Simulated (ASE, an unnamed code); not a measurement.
# Random hcp alloy of Hf and Zr (288 atoms): cost and accuracy of settings

Aim: see how far forces, energy and pressure of random hcp alloy of Hf and Zr (288 atoms) move when the settings change, and what each change costs. A setting counts as converged where the r.m.s. difference of forces stays under 1 % of the r.m.s. force.

Main program and level: unnamed code; Kohn-Sham DFT, PBE, PAW (set soft_2), plane waves.

This is a report of a sequence of runs, with most program output left out.

## (1) The structure

The cell holds 288 atoms: 252 Hf and 36 Zr. Cell: a = 19.198 Å, b = 19.198 Å, c = 20.252 Å, α = 90.0°, β = 90.0°, γ = 120.0°. It derives from Hf (hcp) and Zr, repeated 6×6×4. Hcp Hf, 6 x 6 x 4 conventional cells, 36 of 288 Hf sites given to Zr at random (x = 0.125), lattice by Vegard's rule (a = 3.2 Å, c = 5.063 Å); not relaxed, displaced by a Gaussian of 0.02 Å.

Before any run, some limits are plain. The host structure and its lattice constant were typed by rule, without a check against the phase diagram. Only the Γ point is sampled, in a cell whose shortest periodic width is 17 Å. No spin–orbit coupling is included, so levels derived from the heavy atoms are approximate.

## (2) Plane-wave single point

The first run fixes the reference, at a cutoff of 420 eV.

The input, input.yaml:

```yaml
crystal:
  lattice:
    - [19.1976, 0.0, 0.0]
    - [-9.5988, 16.62561, 0.0]
    - [0.0, 0.0, 20.252]
  atoms:
    - { symbol: Hf, position: [0.00054, 0.00199, 0.99926] }
    - { symbol: Hf, position: [0.05582, 0.11218, 0.12352] }
    - { symbol: Hf, position: [0.00041, 0.0015, 0.25047] }
    - { symbol: Hf, position: [0.05674, 0.11157, 0.37429] }
    - { symbol: Hf, position: [0.00056, 0.00064, 0.49841] }
    - { symbol: Hf, position: [0.0561, 0.1121, 0.62486] }
    - { symbol: Hf, position: [0.99997, 0.99969, 0.74797] }
    - { symbol: Hf, position: [0.05853, 0.11275, 0.87316] }
    - { symbol: Hf, position: [0.99808, 0.16774, 0.00115] }
    - { symbol: Hf, position: [0.05567, 0.27855, 0.12569] }
    - { symbol: Hf, position: [0.00106, 0.16726, 0.24912] }
    - { symbol: Hf, position: [0.05449, 0.27607, 0.37397] }
    - { symbol: Hf, position: [0.99765, 0.16485, 0.49977] }
    - { symbol: Hf, position: [0.0565, 0.27949, 0.62284] }
    - { symbol: Hf, position: [0.00047, 0.16767, 0.74965] }
    - { symbol: Zr, position: [0.05629, 0.27925, 0.87466] }
    - { symbol: Hf, position: [0.99883, 0.33331, 0.00118] }
    - { symbol: Hf, position: [0.05551, 0.44497, 0.12379] }
    - { symbol: Zr, position: [0.99881, 0.33473, 0.25022] }
    - { symbol: Hf, position: [0.05717, 0.44534, 0.37847] }
    - { symbol: Hf, position: [0.00091, 0.33381, 0.50117] }
    - { symbol: Hf, position: [0.05575, 0.44341, 0.62622] }
    - { symbol: Hf, position: [0.00108, 0.33513, 0.75025] }
    - { symbol: Hf, position: [0.05395, 0.44463, 0.87412] }
    - { symbol: Hf, position: [0.00035, 0.50043, 0.99876] }
    - { symbol: Hf, position: [0.05558, 0.60997, 0.12552] }
    - { symbol: Hf, position: [0.99999, 0.50089, 0.24846] }
    - { symbol: Hf, position: [0.0541, 0.60926, 0.37484] }
    - { symbol: Hf, position: [0.99787, 0.49991, 0.49809] }
    - { symbol: Hf, position: [0.05399, 0.60963, 0.62642] }
    - { symbol: Hf, position: [0.99944, 0.50104, 0.74882] }
    - { symbol: Hf, position: [0.05382, 0.60864, 0.87391] }
    [... 250 atom lines left out ...]
    - { symbol: Zr, position: [0.83486, 0.83465, 0.24958] }
    - { symbol: Hf, position: [0.88989, 0.94521, 0.37336] }
    - { symbol: Hf, position: [0.83195, 0.83372, 0.50055] }
    - { symbol: Hf, position: [0.8891, 0.94458, 0.62611] }
    - { symbol: Hf, position: [0.83354, 0.83582, 0.7489] }
    - { symbol: Hf, position: [0.89051, 0.94575, 0.87572] }
kpoints:
  mp_grid: { grid: [1, 1, 1] }
hamiltonian:
  xc: pbe
scf:
  occupations: { method: methfessel_paxton, width: 0.15 }
output:
  forces: true
  stress: true
  populations: intrinsic
  dos:
    method: { smearing: { sigma: 0.1 } }
    de: 0.1
    projected: { site_lists: { Hf: [Hf], Zr: [Zr] } }
  eigenvalues: true
  write_density: true
  write_potential: true
  volumetric_format: npy
  elf: true
```

Started as:

```console
> dft run input.yaml --threads 32 --pin off --max-ram 143360MiB --backend cuda --events-out ev --progress --plain --runs-dir out
```

Elapsed: 20 s, on 1 × NVIDIA GB200 with 32 threads of Arm Neoverse V2, shared host; peak memory 6.5 GiB; 64 s of CPU time.

That memory is the host's; the program planned up to 49.4 GiB on the GPU. Forces of this run were stored rounded, and per-atom blocks of the log weren't kept.

Read from the output:

- free energy: -4112395.8353 eV
- free energy per atom: -14279.1522 eV/atom
- SCF cycles: 11
- pressure: 1.121 GPa
- r.m.s. force component: 0.1658 eV/Å
- longest force: 0.6374 eV/Å
- Fermi energy: 19.24 eV
- levels partly filled by over 2 per cent: 53

The r.m.s. force component of 0.17 eV/Å and the pressure of 1.1 GPa set the scale for the differences below.

## (3) Accuracy high

The program's preset is set to high. The cutoff stays at 420 eV, so this doesn't test the plane-wave basis.

input.yaml, the sections that differ from step 2:

```yaml
output:
  forces: true
  stress: true
  populations: true
  dos:
    method: { smearing: { sigma: 0.08 } }
    de: 0.1
    projected: { site_lists: { Hf: [Hf], Zr: [Zr] } }
  eigenvalues: true
accuracy: high
# crystal, kpoints, hamiltonian, scf: as in step 2
```

Run time: 18 s. Hardware: 1 × NVIDIA GB200 with 32 threads; peak memory 6.7 GiB.

That memory is the host's; the program planned up to 49.6 GiB on the GPU.

Forces differ from the reference by 0.004 meV/Å r.m.s., 0.0023 % of their size, well within a tolerance of 1 %.

## (4) Support functions medium

With localised support functions most steps grow linearly with size, though the diagonalisation grows faster unless the density matrix is cut; this run measures error and cost at this size.

This step: Kohn-Sham DFT, PBE, PAW (set soft_2), localised support functions (medium) (unnamed code).

input.yaml, the sections that differ from step 3:

```yaml
scf:
  occupations: { method: methfessel_paxton, width: 0.15 }
  eigensolver: { kind: { support_functions: { accuracy: medium } } }
  max_iter: 150
output:
  forces: true
  stress: true
  populations: true
  dos:
    method: { smearing: { sigma: 0.1 } }
    de: 0.1
    projected: { site_lists: { Hf: [Hf], Zr: [Zr] } }
  eigenvalues: true
# crystal, kpoints, hamiltonian: as in step 3
# accuracy: removed
```

The job ended after 57 s (1 × NVIDIA GB200 with 32 threads; peak memory 6.1 GiB).

That memory is the host's; the program planned up to 20.8 GiB on the GPU.

The SCF converged, but the analysis asked by output.eigenvalues could not be made, so the program didn't end the run as completed and its numbers are left aside.

## (5) Own harder PAW set (520 eV)

The potentials are swapped, which tests an error that a higher cutoff doesn't remove. Both sets freeze the same number of core electrons. Besides, the cutoff goes from 420 to 520 eV.

This step: Kohn-Sham DFT, PBE, PAW (dft set), plane waves (unnamed code).

input.yaml, the sections that differ from step 4:

```yaml
hamiltonian:
  xc: pbe
  pseudopotentials: { kind: paw, source: dft }
scf:
  occupations: { method: methfessel_paxton, width: 0.15 }
output:
  forces: true
  stress: true
  populations: intrinsic
  dos:
    method: { smearing: { sigma: 0.08 } }
    de: 0.1
    projected: { site_lists: { Hf: [Hf], Zr: [Zr] } }
  eigenvalues: true
# crystal, kpoints: as in step 4
```

It took 22 s on 1 × NVIDIA GB200 with 32 threads; peak memory 8.3 GiB.

That memory is the host's; the program planned up to 67 GiB on the GPU.

Keys that differ from the reference: hamiltonian.pseudopotentials.kind = "paw" and hamiltonian.pseudopotentials.source = "dft".

Forces differ from the reference by 0.25 meV/Å r.m.s., 0.15 % of their size; the pressure by +0.033 GPa.

## (6) Spin polarised

Spin is switched on, but no starting moments are typed.

This step: Kohn-Sham DFT, PBE, PAW (set soft_2), plane waves (unnamed code).

input.yaml, as its differences from that of step 5:

```diff
@@ -11,3 +11,2 @@
   xc: pbe
-  pseudopotentials: { kind: paw, source: dft }
 scf:
@@ -17,3 +16,3 @@
   stress: true
-  populations: intrinsic
+  populations: true
   dos:
@@ -23 +22,3 @@
   eigenvalues: true
+magnetization:
+  spin_polarized: true
```

Wall time 29 s (1 × NVIDIA GB200 with 32 threads); peak memory 6.8 GiB.

That memory is the host's; the program planned up to 86.2 GiB on the GPU.

The program notes that spin was on with no starting moments and the stability of the SCF solution was not settled.

Forces differ from the reference by 0.008 meV/Å r.m.s., 0.0049 % of their size. It took 29 s and 17 cycles; the reference's time can't be set against it, since the two runs asked for unlike analyses. The run ended on the unpolarised solution; from a start without moments that doesn't show that none is preferred.

The run gave:

* free energy: -4112395.8353 eV
* free energy per atom: -14279.1522 eV/atom
* SCF cycles: 17
* pressure: 1.121 GPa
* r.m.s. force component: 0.1658 eV/Å
* longest force: 0.6374 eV/Å
* Fermi energy: 19.24 eV
* levels partly filled by over 2 per cent: 106
* spilling of the projection: 0.003261

Length of the force by element:

| element | coordination | atoms | mean length of the force (eV/Å) | spread | least | most |
| --- | --- | --- | --- | --- | --- | --- |
| Hf | all | 252 | 0.263 | 0.116 | 0.0296 | 0.637 |
| Zr | all | 36 | 0.267 | 0.0948 | 0.0777 | 0.501 |

Löwdin charges by element (they lack the spilled electrons, 0.079 e an atom on average):

| element | coordination | atoms | mean charge (e) | spread | least | most |
| --- | --- | --- | --- | --- | --- | --- |
| Hf | all | 252 | 0.0816 | 0.0072 | 0.0549 | 0.0971 |
| Zr | all | 36 | 0.0616 | 0.0067 | 0.051 | 0.0762 |

Density of states as counts of states in windows of 0.5 eV (from the Fermi level), total and some projections:

| from (eV) | to (eV) | total up | total down | Hf s |
| --- | --- | --- | --- | --- |
| -10 | -7.5 | 0.0 | 0.0 | 0.0 |
| -7.5 | -7 | 0.8 | 0.8 | 1.4 |
| -7 | -6.5 | 3.9 | 3.9 | 7.0 |
| -6.5 | -6 | 3.6 | 3.6 | 6.3 |
| -6 | -5.5 | 12.2 | 12.2 | 20.6 |
| -5.5 | -5 | 4.1 | 4.1 | 6.5 |
| -5 | -4.5 | 29.8 | 29.8 | 42.9 |
| -4.5 | -4 | 13.9 | 13.9 | 15.1 |
| -4 | -3.5 | 31.1 | 31.1 | 22.8 |
| -3.5 | -3 | 50.0 | 50.0 | 28.6 |
| -3 | -2.5 | 59.0 | 59.0 | 15.7 |
| -2.5 | -2 | 55.6 | 55.6 | 9.5 |
| -2 | -1.5 | 79.5 | 79.5 | 7.1 |
| -1.5 | -1 | 46.1 | 46.1 | 3.8 |
| -1 | -0.5 | 129.3 | 129.3 | 10.6 |
| -0.5 | 0 | 23.6 | 23.6 | 0.2 |
| 0 | 0.5 | 151.6 | 151.6 | 13.9 |
| 0.5 | 1 | 82.8 | 82.8 | 8.8 |
| 1 | 1.5 | 141.0 | 141.0 | 10.7 |
| 1.5 | 2 | 61.3 | 61.3 | 3.0 |

The curve was stored every 0.20 eV, coarse against its broadening of 0.08 eV, so these counts are rough.

The stored curve holds about 1085 of the 6984 electrons; the rest, give or take the few that broadening carries across the Fermi level, lie in deeper levels below its range.

Not all projections were asked for or kept, so they needn't add up to the total.

The levels nearest the highest filled one (over half full), pooled over k-points and spins:

| level less the highest filled one (eV) | occupation |
| --- | --- |
| -0.0089 | 0.561 |
| -0.0089 | 0.561 |
| -0.0066 | 0.548 |
| -0.0066 | 0.548 |
| 0 | 0.511 |
| 0 | 0.511 |
| 0.0023 | 0.498 |
| 0.0023 | 0.498 |
| 0.0032 | 0.493 |
| 0.0032 | 0.493 |
| 0.0073 | 0.47 |
| 0.0073 | 0.47 |

Runs without a result: support functions medium (not converged).

## (7) The ladder side by side

Differences are against the plane-wave reference (Kohn-Sham DFT, PBE, PAW (set soft_2), plane waves), whose r.m.s. force component is 0.166 eV/Å. Energies are set beside the reference only for runs with its functional, potentials and electron count. Times are for 1 × NVIDIA GB200 with 32 threads of Arm Neoverse V2, shared host. The reference's time includes ELF and grids, which some other runs skip.

| run | Δ force, r.m.s. (meV/Å) | share of r.m.s. force (%) | Δ energy (meV/atom) | Δ pressure (GPa) | cycles | time | host memory (GiB) | planned on the GPU (GiB) |
| --- | --- | --- | --- | --- | --- | --- | --- | --- |
| reference | - | - | - | - | 11 | 20 s | 6.5 | 49 |
| accuracy high | 0.004 | 0.0023 | 0 | 0 | 13 | 18 s | 6.7 | 50 |
| own harder PAW set (520 eV) | 0.25 | 0.151 | - | 0.0331 | 12 | 22 s | 8.3 | 67 |
| spin polarised § | 0.008 | 0.0049 | 0 | 0 | 17 | 29 s | 6.8 | 86 |

§ No starting moments were typed, so this run doesn't test for magnetism.

## (8) What the reference run shows

With the settings judged, the reference run is read for its physics.

Length of the force by element:

| element | coordination | atoms | mean length of the force (eV/Å) | spread | least | most |
| --- | --- | --- | --- | --- | --- | --- |
| Hf | all | 252 | 0.263 | 0.116 | 0.0296 | 0.637 |
| Zr | all | 36 | 0.267 | 0.0948 | 0.0777 | 0.501 |

Intrinsic-atomic-orbital charges by element:

| element | coordination | atoms | mean charge (e) | spread | least | most |
| --- | --- | --- | --- | --- | --- | --- |
| Hf | all | 252 | 0.0033 | 0.0079 | -0.0257 | 0.021 |
| Zr | all | 36 | -0.0234 | 0.0077 | -0.0345 | -0.0032 |

Density of states as counts of states in windows of 1 eV (from the Fermi level), total and some projections:

| from (eV) | to (eV) | total | Hf d | Hf s | Hf f |
| --- | --- | --- | --- | --- | --- |
| -18 | -13 | 0.0 | 0.0 | 0.0 | 0.0 |
| -13 | -12 | 114.8 | 0.0 | 0.0 | 114.8 |
| -12 | -11 | 3414.5 | 1.3 | 0.2 | 3414.5 |
| -11 | -8 | 0.0 | 0.0 | 0.0 | 0.0 |
| -8 | -7 | 2.0 | 0.0 | 1.8 | 0.0 |
| -7 | -6 | 20.8 | 0.4 | 18.4 | 0.0 |
| -6 | -5 | 31.7 | 2.1 | 25.8 | 0.0 |
| -5 | -4 | 89.1 | 19.5 | 58.4 | 0.0 |
| -4 | -3 | 173.6 | 96.8 | 54.6 | 0.1 |
| -3 | -2 | 237.4 | 174.7 | 24.0 | 0.1 |
| -2 | -1 | 271.4 | 215.6 | 11.1 | 0.2 |
| -1 | 0 | 311.8 | 244.3 | 10.8 | 0.2 |
| 0 | 1 | 453.1 | 346.7 | 21.4 | 0.3 |
| 1 | 2 | 392.3 | 302.0 | 13.6 | 0.2 |

The stored curve holds about 4667 of the 6984 electrons; the rest, give or take the few that broadening carries across the Fermi level, lie in deeper levels below its range.

Not all projections were asked for or kept, so they needn't add up to the total.

The levels nearest the highest filled one (over half full), pooled over k-points and spins:

| level less the highest filled one (eV) | occupation |
| --- | --- |
| -0.0174 | 1.22 |
| -0.0157 | 1.20 |
| -0.012 | 1.16 |
| -0.0089 | 1.12 |
| -0.0066 | 1.10 |
| 0 | 1.02 |
| 0.0023 | 0.996 |
| 0.0032 | 0.985 |
| 0.0073 | 0.94 |
| 0.0093 | 0.917 |
| 0.0103 | 0.906 |
| 0.0144 | 0.86 |

Mean intrinsic-atomic-orbital charges: Hf +0.00, Zr -0.02 e. Among metals such projection charges depend strongly on the orbitals used and are no measure of ionicity. Within 0.4 eV of the Fermi level the largest share is Hf d (82 % of the projected weight).

## (9) Local order

These statistics describe the geometry on which the runs were made.

Density 12.4 g/cm³, 22.44 Å³ an atom.

g(r), total and by pair (bins of 0.2 Å):

| r (Å) | total | Hf-Hf | Hf-Zr | Zr-Zr |
| --- | --- | --- | --- | --- |
| 3.00 | 0.71 | 0.68 | 0.78 | 1.68 |
| 3.20 | 9.99 | 10.00 | 9.79 | 9.82 |
| 3.40 | 0.00 | 0.00 | 0.00 | 0.00 |
| 3.60 | 0.00 | 0.00 | 0.00 | 0.00 |
| 3.80 | 0.00 | 0.00 | 0.00 | 0.00 |
| 4.00 | 0.00 | 0.00 | 0.00 | 0.00 |
| 4.20 | 0.00 | 0.00 | 0.00 | 0.00 |
| 4.40 | 2.06 | 2.08 | 2.00 | 1.99 |
| 4.60 | 0.61 | 0.59 | 0.67 | 0.78 |
| 4.80 | 0.00 | 0.00 | 0.00 | 0.00 |
| 5.00 | 0.62 | 0.62 | 0.63 | 0.78 |
| 5.20 | 0.07 | 0.08 | 0.05 | 0.00 |
| 5.40 | 1.70 | 1.69 | 1.78 | 1.06 |
| 5.60 | 3.59 | 3.61 | 3.44 | 4.66 |
| 5.80 | 0.00 | 0.00 | 0.01 | 0.00 |
| 6.00 | 2.98 | 2.99 | 2.96 | 3.10 |
| 6.20 | 0.00 | 0.00 | 0.01 | 0.00 |
| 6.40 | 1.31 | 1.31 | 1.30 | 1.36 |
| 6.60 | 0.00 | 0.00 | 0.00 | 0.00 |
| 6.80 | 0.00 | 0.00 | 0.00 | 0.00 |
| 7.00 | 0.40 | 0.38 | 0.45 | 0.32 |
| 7.20 | 1.72 | 1.72 | 1.69 | 1.64 |
| 7.40 | 0.82 | 0.84 | 0.74 | 0.71 |
| 7.60 | 1.09 | 1.07 | 1.12 | 1.47 |
| 7.80 | 1.75 | 1.76 | 1.70 | 2.08 |

Neighbours by pair of elements; one cutoff, the widest of the pairs' first minima of g(r), serves all pairs of this metal:

| pair A-B | cutoff (Å) | bonds | mean length (Å) | spread (Å) | shortest (Å) | B about A | A about B |
| --- | --- | --- | --- | --- | --- | --- | --- |
| Hf-Hf | 3.62 | 1325 | 3.17 | 0.044 | 3.04 | 10.5 | 10.5 |
| Hf-Zr | 3.62 | 374 | 3.17 | 0.044 | 3.04 | 1.48 | 10.4 |
| Zr-Zr | 3.62 | 29 | 3.17 | 0.049 | 3.07 | 1.61 | 1.61 |

How many atoms have how many bonded neighbours:

| element | mean | 12 |
| --- | --- | --- |
| Hf | 12 | 252 |
| Zr | 12 | 36 |

First main peaks of g(r), for some of the pairs, lie near 3.17 Å (Hf-Hf), 3.17 Å (Hf-Zr) and 3.16 Å (Zr-Zr). Counting bonds as in the table, all Hf atoms have 12 and all Zr atoms have 12 bonded neighbours.

Local excerpt of 13 atoms (numbers count through the whole input) about Hf147, picked at random; x, y, z are measured from there.

| atom | x | y | z | distance (Å) | bonds | intrinsic-atomic-orbital charge (e) | Fx | Fy | Fz (eV/Å) |
| --- | --- | --- | --- | --- | --- | --- | --- | --- | --- |
| Hf147 | 0.00 | 0.00 | 0.00 | 0.00 | 12 | 0.01 | 0.378 | -0.349 | 0.146 |
| Zr146 | 0.05 | 1.82 | -2.52 | 3.11 | 12 | -0.02 | -0.078 | -0.064 | -0.113 |
| Hf155 | -1.56 | 2.69 | -0.01 | 3.11 | 12 | 0.00 | -0.142 | 0.245 | 0.279 |
| Zr138 | -1.54 | -0.97 | -2.53 | 3.11 | 12 | -0.03 | -0.196 | 0.215 | 0.027 |
| Hf140 | -1.58 | -0.96 | 2.51 | 3.12 | 12 | -0.01 | 0.175 | -0.156 | 0.190 |
| Hf148 | 0.03 | 1.79 | 2.57 | 3.13 | 12 | -0.01 | 0.004 | 0.204 | -0.212 |
| Hf99 | -3.14 | -0.04 | 0.04 | 3.14 | 12 | 0.00 | -0.236 | -0.070 | -0.238 |
| Hf188 | 1.61 | -0.92 | 2.55 | 3.16 | 12 | 0.01 | 0.027 | -0.085 | -0.245 |
| Hf203 | 1.60 | 2.74 | 0.00 | 3.17 | 12 | 0.01 | 0.083 | 0.060 | 0.148 |
| Hf186 | 1.63 | -0.96 | -2.55 | 3.18 | 12 | 0.00 | 0.243 | -0.070 | 0.227 |
| Hf195 | 3.23 | -0.06 | 0.01 | 3.23 | 12 | 0.01 | -0.086 | 0.081 | -0.109 |
| Hf187 | 1.62 | -2.81 | 0.04 | 3.24 | 12 | 0.00 | -0.010 | -0.002 | -0.086 |
| Hf139 | -1.56 | -2.85 | -0.02 | 3.25 | 12 | 0.01 | 0.019 | 0.351 | 0.431 |

The column of bonds counts only the pairs Hf-Hf within 3.62 Å, Hf-Zr within 3.62 Å, Zr-Zr within 3.62 Å; other neighbours, such as metal atoms beside each other in a compound, aren't counted, and periodic images can show an atom twice.

## (10) Outcome

| Item | Value |
| --- | --- |
| free energy per atom | -14279.1522 eV/atom |
| density | 12.4 g/cm³ |
| pressure | 1.121 GPa |
| r.m.s. force component | 0.1658 eV/Å |
| wall time of the 5 DFT runs | 2.5 min |

What this shows: Tightening the reference moves its forces by 0.0023 % with the preset high at the same cutoff, within the tolerance. No finished run tests a higher cutoff or a denser k-mesh on its own, so convergence there is open, and in a cell without a clear gap sampling can be the largest error. The change to own harder PAW set (520 eV) moves the forces by 0.25 meV/Å r.m.s. (0.15 %). Left aside here: spin polarised (0.008 meV/Å).

53 levels are partly filled, by over 2 % (at Γ alone), as in a metal. Counting bonds as in the table, all Hf atoms have 12 and all Zr atoms have 12 bonded neighbours.

**Limits.** The geometry was built by rule, was displaced at random and isn't relaxed at this level: its force components are 0.17 eV/Å r.m.s.

[Logs are printed without paths, hosts, clocks, repeated set-up lines and the standing remarks that a program may print on its own settings, such as how far it seeks lower states.]

[Hosts, paths, dates, database ids (printed as entryN), source tags and the programs' standing remarks are cut or masked in the printed files.]
